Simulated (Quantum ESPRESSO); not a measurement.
# 1T-PtSSe, 1 layer: a series in biaxial strain, part 2 of 9

Aim: how the results for 1T-PtSSe, 1 layer change with biaxial strain.

Quantum ESPRESSO 7.5; plane-wave DFT, PBE, GBRV ultrasoft pseudopotentials.

So far. Step 2 (Relaxing cell and ions of the reference):  The last row is no step: it is a fresh SCF in the final cell with a new plane-wave basis, +0 meV from the row before.

### 3. Relaxing the ions, -4 %

File m0.relax.in:

```
&control
  prefix = 'm0.relax'
  outdir = './out'
  pseudo_dir = './pseudo'
  nstep = 40
  forc_conv_thr = 0.0003
  calculation = 'relax'
  tstress = .true.
/
&system
  ibrav = 0
  nat = 3
  ntyp = 3
  ecutwfc = 50
  ecutrho = 250
  occupations = 'smearing'
  smearing = 'fd'
  degauss = 0.002
/
&electrons
  conv_thr = 1e-09
  mixing_beta = 0.4
  electron_maxstep = 120
  mixing_mode = 'plain'
/
&ions
/
ATOMIC_SPECIES
  Se  78.9710  se_pbe_v1.uspp.F.UPF
  Pt  195.0840  pt_pbe_v1.4.uspp.F.UPF
  S   32.0600  s_pbe_v1.4.uspp.F.UPF
CELL_PARAMETERS angstrom
  3.51168275904000 0.00000000000000 0.00000000000000
  -1.75584137952000 3.04120647936000 0.00000000000000
  0.00000000000000 0.00000000000000 17.12240764700000
ATOMIC_POSITIONS crystal
  Se  0.666666666700 0.333333333300 0.427764276800
  Pt  0.000000000000 0.000000000000 0.505791195300
  S   0.333333333300 0.666666666700 0.576184783900
K_POINTS automatic
  12 12 1 0 0 0
```

The run is started by

```sh
OMP_NUM_THREADS=1 mpirun -n 4 pw.x -nk 4 -in m0.relax.in > m0.relax.out
```

The log of the run:

```text
[banner, memory and clock lines left out]
Program PWSCF v.7.5 starts
[citation notice left out]

[...]
Message from routine setup:
[...]
bravais-lattice index     =            0
     lattice parameter (alat)  =       6.6361  a.u.
     unit-cell volume          =    1234.0212 (a.u.)^3
     number of atoms/cell      =            3
     number of atomic types    =            3
     number of electrons       =        28.00
     number of Kohn-Sham states=           18
     kinetic-energy cutoff     =      50.0000  Ry
     charge density cutoff     =     250.0000  Ry
     scf convergence threshold =      1.0E-09
     mixing beta               =       0.4000
     number of iterations used =            8  plain     mixing
     energy convergence thresh.=      1.0E-04
     force convergence thresh. =      3.0E-04
     Exchange-correlation=  SLA  PW   PBX  PBC
                           (   1   4   3   4   0   0   0)
     nstep                     =           40

[...]
PseudoPot. # 1 for Se read from file:
     ./pseudo/se_pbe_v1.uspp.F.UPF
     Pseudo is Ultrasoft + core correction, Zval =  6.0
     Generated by new atomic code, or converted to UPF format
     Using radial grid of  877 points,  6 beta functions with:
                l(1) =   0
                l(2) =   0
                l(3) =   1
                l(4) =   1
                l(5) =   2
                l(6) =   2
     Q(r) pseudized with  8 coefficients,  rinner =    1.300   1.300   1.300
                                                       1.300   1.300

     PseudoPot. # 2 for Pt read from file:
     ./pseudo/pt_pbe_v1.4.uspp.F.UPF
     Pseudo is Ultrasoft + core correction, Zval = 16.0
     Generated by new atomic code, or converted to UPF format
     Using radial grid of  985 points,  6 beta functions with:
                l(1) =   0
                l(2) =   0
                l(3) =   1
                l(4) =   1
                l(5) =   2
                l(6) =   2
     Q(r) pseudized with  8 coefficients,  rinner =    1.300   1.300   1.300
                                                       1.300   1.300

     PseudoPot. # 3 for S  read from file:
     ./pseudo/s_pbe_v1.4.uspp.F.UPF
     Pseudo is Ultrasoft + core correction, Zval =  6.0
     Generated by new atomic code, or converted to UPF format
     Using radial grid of  907 points,  6 beta functions with:
                l(1) =   0
                l(2) =   0
                l(3) =   1
                l(4) =   1
                l(5) =   2
                l(6) =   2
     Q(r) pseudized with  8 coefficients,  rinner =    1.300   1.300   1.300
                                                       1.300   1.300

     atomic species   valence    mass     pseudopotential
     Se                6.00    78.97100     Se( 1.00)
     Pt               16.00   195.08400     Pt( 1.00)
     S                 6.00    32.06000     S ( 1.00)

      6 Sym. Ops. (no inversion) found

[...]
number of k points=    19  Fermi-Dirac smearing, width (Ry)=  0.0020
[...]
Dense  grid:    82447 G-vectors     FFT dimensions: (  36,  36, 180)

     Smooth grid:    58783 G-vectors     FFT dimensions: (  30,  30, 150)

     Initial potential from superposition of free atoms

     starting charge      27.4999, renormalised to      28.0000

     negative rho (up, down):  1.890E-01 0.000E+00
     Starting wfcs are   20 randomized atomic wfcs

     per-process dynamical memory:    70.0 Mb

     Self-consistent Calculation

     iteration #  1     ecut=    50.00 Ry     beta= 0.40
     Davidson diagonalization with overlap
     ethr =  1.00E-02,  avg # of iterations =  5.3

     negative rho (up, down):  1.773E-01 0.000E+00

     total energy              =    -277.77682919 Ry
     estimated scf accuracy    <       1.91322712 Ry

     iteration #  2     ecut=    50.00 Ry     beta= 0.40
[...]
negative rho (up, down):  1.789E-01 0.000E+00

[...]
total energy              =    -278.30759494 Ry
     estimated scf accuracy    <       1.03608236 Ry

     iteration #  3     ecut=    50.00 Ry     beta= 0.40
[...]
negative rho (up, down):  1.771E-01 0.000E+00

[...]
total energy              =    -278.45270932 Ry
     estimated scf accuracy    <       0.02068630 Ry

     iteration #  4     ecut=    50.00 Ry     beta= 0.40
[...]
negative rho (up, down):  1.764E-01 0.000E+00

[...]
total energy              =    -278.45564323 Ry
     estimated scf accuracy    <       0.05142711 Ry

     iteration #  5     ecut=    50.00 Ry     beta= 0.40
[...]
negative rho (up, down):  1.755E-01 0.000E+00

[...]
total energy              =    -278.45924012 Ry
     estimated scf accuracy    <       0.00548502 Ry

     iteration #  6     ecut=    50.00 Ry     beta= 0.40
[...]
negative rho (up, down):  1.755E-01 0.000E+00

[...]
total energy              =    -278.46016841 Ry
     estimated scf accuracy    <       0.00229311 Ry

[...]
iteration #  9     ecut=    50.00 Ry     beta= 0.40
[...]
negative rho (up, down):  1.755E-01 0.000E+00

[...]
total energy              =    -278.46063503 Ry
     estimated scf accuracy    <       0.00000144 Ry

     iteration # 10     ecut=    50.00 Ry     beta= 0.40
[...]
negative rho (up, down):  1.755E-01 0.000E+00

[...]
total energy              =    -278.46063550 Ry
     estimated scf accuracy    <       0.00000005 Ry

     iteration # 11     ecut=    50.00 Ry     beta= 0.40
[...]
negative rho (up, down):  1.756E-01 0.000E+00

[...]
total energy              =    -278.46063553 Ry
     estimated scf accuracy    <       0.00000003 Ry

     iteration # 12     ecut=    50.00 Ry     beta= 0.40
[...]
negative rho (up, down):  1.756E-01 0.000E+00

[...]
End of self-consistent calculation

          k = 0.0000 0.0000 0.0000 (  7387 PWs)   bands (ev):

   -53.8936 -53.8936 -53.8594 -15.5315 -13.2159  -6.6861  -6.6861  -6.6001
    -4.1007  -4.1007  -2.1940  -1.5934  -0.8992  -0.8992   2.5853   2.5853
     3.9813   4.5905

          k = 0.0000 0.0962 0.0000 (  7415 PWs)   bands (ev):

   -53.8953 -53.8940 -53.8591 -15.4374 -13.2269  -6.7192  -6.6303  -6.4934
    -4.2256  -4.1661  -2.3746  -1.5799  -0.8721  -0.8656   2.0339   2.4417
     4.1546   4.7540

[...]
the Fermi energy is    -0.2219 ev

!    total energy              =    -278.46063554 Ry
     estimated scf accuracy    <          2.2E-10 Ry
     smearing contrib. (-TS)   =      -0.00000000 Ry
     internal energy E=F+TS    =    -278.46063554 Ry

     The total energy is F=E-TS. E is the sum of the following terms:
     one-electron contribution =    -950.28054981 Ry
     hartree contribution      =     479.04090828 Ry
     xc contribution           =     -95.16890719 Ry
     ewald contribution        =     287.94791318 Ry

     convergence has been achieved in  12 iterations

     negative rho (up, down):  1.756E-01 0.000E+00

     Forces acting on atoms (cartesian axes, Ry/au):

     atom    1 type  1   force =     0.00000000    0.00000000   -0.05009836
     atom    2 type  2   force =     0.00000000    0.00000000    0.00821030
     atom    3 type  3   force =     0.00000000    0.00000000    0.04188806

     Total force =     0.065817     Total SCF correction =     0.000044

     Computing stress (Cartesian axis) and pressure

     negative rho (up, down):  1.756E-01 0.000E+00
          total   stress  (Ry/bohr**3)                   (kbar)     P=       40.98
   0.00032850  -0.00000000   0.00000000           48.32       -0.00        0.00
   0.00000000   0.00032850   0.00000000            0.00       48.32        0.00
   0.00000000   0.00000000   0.00017869            0.00        0.00       26.29

     BFGS Geometry Optimization
     Energy error            =      4.3E-03 Ry
     Gradient error          =      5.0E-02 Ry/Bohr

     number of scf cycles    =   1
     number of bfgs steps    =   0

     energy             new  =    -278.4606355364 Ry

     new trust radius        =       0.0500983579 bohr
     new conv_thr            =       0.0000000010 Ry

ATOMIC_POSITIONS (crystal)
Se               0.6666666667        0.3333333333        0.4262159601
Pt               0.0000000000        0.0000000000        0.5060449390
S                0.3333333333        0.6666666667        0.5774793569

[...]
NEW-OLD atomic charge density approx. for the potential

     negative rho (up, down):  1.755E-01 0.000E+00

     per-process dynamical memory:    75.8 Mb

[...]
!    total energy              =    -278.46429444 Ry
[...]
Total force =     0.045665     Total SCF correction =     0.000023
[...]
number of bfgs steps    =   1
[...]
energy             new  =    -278.4642944436 Ry
[...]
new trust radius        =       0.0551081937 bohr
[...]
!    total energy              =    -278.46690001 Ry
[...]
Total force =     0.024289     Total SCF correction =     0.000024
[...]
number of bfgs steps    =   2
[...]
energy             new  =    -278.4669000129 Ry
[...]
new trust radius        =       0.0612527293 bohr
[...]
!    total energy              =    -278.46797926 Ry
[...]
Total force =     0.001739     Total SCF correction =     0.000025
[...]
number of bfgs steps    =   3
[...]
energy             new  =    -278.4679792630 Ry
[...]
new trust radius        =       0.0040183128 bohr
[...]
!    total energy              =    -278.46798376 Ry
[...]
Total force =     0.000507     Total SCF correction =     0.000021
[...]
number of bfgs steps    =   4
[...]
energy             new  =    -278.4679837626 Ry
[...]
new trust radius        =       0.0004739911 bohr
[...]
Self-consistent Calculation

     iteration #  1     ecut=    50.00 Ry     beta= 0.40
     Davidson diagonalization with overlap
     ethr =  1.00E-06,  avg # of iterations =  2.0

     Threshold (ethr) on eigenvalues was too large:
     Diagonalizing with lowered threshold

     Davidson diagonalization with overlap
     ethr =  5.89E-10,  avg # of iterations =  4.7

     negative rho (up, down):  1.768E-01 0.000E+00

     total energy              =    -278.46798394 Ry
     estimated scf accuracy    <       0.00000009 Ry

[...]
iteration #  7     ecut=    50.00 Ry     beta= 0.40
[...]
negative rho (up, down):  1.768E-01 0.000E+00

[...]
End of self-consistent calculation

          k = 0.0000 0.0000 0.0000 (  7387 PWs)   bands (ev):

   -53.7183 -53.6777 -53.6777 -15.0975 -13.2169  -6.4164  -6.1152  -6.1152
    -3.8170  -3.8170  -2.3836  -1.6801  -0.7512  -0.7512   2.3150   2.3150
     3.9100   4.6779

          k = 0.0000 0.0962 0.0000 (  7415 PWs)   bands (ev):

   -53.7181 -53.6794 -53.6781 -15.0088 -13.2133  -6.3445  -6.1346  -6.0672
    -3.9382  -3.8754  -2.5033  -1.6651  -0.7921  -0.7262   1.8167   2.1938
     4.0984   4.8015

[...]
the Fermi energy is     0.0631 ev

!    total energy              =    -278.46798397 Ry
     estimated scf accuracy    <          2.3E-12 Ry
     smearing contrib. (-TS)   =      -0.00000000 Ry
     internal energy E=F+TS    =    -278.46798397 Ry

     The total energy is F=E-TS. E is the sum of the following terms:
     one-electron contribution =    -931.45167940 Ry
     hartree contribution      =     469.76444523 Ry
     xc contribution           =     -95.04274438 Ry
     ewald contribution        =     278.26199459 Ry

     convergence has been achieved in   7 iterations

     negative rho (up, down):  1.768E-01 0.000E+00

     Forces acting on atoms (cartesian axes, Ry/au):

     atom    1 type  1   force =     0.00000000    0.00000000    0.00010606
     atom    2 type  2   force =     0.00000000    0.00000000   -0.00016546
     atom    3 type  3   force =     0.00000000    0.00000000    0.00005940

     Total force =     0.000205     Total SCF correction =     0.000003

     Computing stress (Cartesian axis) and pressure

     negative rho (up, down):  1.768E-01 0.000E+00
          total   stress  (Ry/bohr**3)                   (kbar)     P=       16.59
   0.00016981  -0.00000000   0.00000000           24.98       -0.00        0.00
   0.00000000   0.00016981   0.00000000            0.00       24.98        0.00
   0.00000000  -0.00000000  -0.00000119            0.00       -0.00       -0.18

     Energy error            =      2.0E-07 Ry
     Gradient error          =      1.7E-04 Ry/Bohr

     bfgs converged in   6 scf cycles and   5 bfgs steps
     (criteria: energy <  1.0E-04 Ry, force <  3.0E-04 Ry/Bohr)

     End of BFGS Geometry Optimization

     Final energy             =    -278.4679839659 Ry

     File ./out/m0.relax.bfgs deleted, as requested
Begin final coordinates

ATOMIC_POSITIONS (crystal)
Se               0.6666666667        0.3333333333        0.4225170737
Pt               0.0000000000        0.0000000000        0.5062375154
S                0.3333333333        0.6666666667        0.5809856669
End final coordinates

[...]
```

The job ended after 3.1 min (4 MPI ranks of Arm Neoverse N1, shared host; peak memory 0.64 GiB).

The steps of the relaxation:

```tsv
step	energy less that of the first step (eV)	largest force (eV/Å)
1	0.0000	1.2881
2	-0.0498	0.8650
3	-0.0852	0.4438
4	-0.0999	0.0364
5	-0.1000	0.0106
6	-0.1000	0.0043
```

The atoms that moved most (Å):

```tsv
atom	dx	dy	dz	length
Se1	0.000	0.000	-0.090	0.090
S3	0.000	0.000	0.082	0.082
Pt2	0.000	0.000	0.008	0.008
```

Final coordinates:

```
CELL_PARAMETERS angstrom
3.51168 0.00000 0.00000
-1.75584 3.04121 0.00000
0.00000 0.00000 17.12241
ATOMIC_POSITIONS crystal
Se 0.66667 0.33333 0.42252
Pt 0.00000 0.00000 0.50624
S 0.33333 0.66667 0.58099
```

The relaxation lowers the energy by 33 meV an atom.

This step gave:

```
free energy  : -3788.7499 eV
Fermi energy : 0.0631 eV
```

(Part 2 of 9 ends here.)

[Logs are printed without paths, hosts, clocks, repeated set-up lines and the standing remarks that a program may print on its own settings, such as how far it seeks lower states.]

[Hosts, paths, dates, database ids (printed as entryN), source tags and the programs' standing remarks are cut or masked in the printed files.]

[Maps of the electrostatic potential energy from the unnamed code leave out the sawtooth potential of an applied field or a dipole correction, so their vacuum need not be flat; planar profiles and work functions include it.]
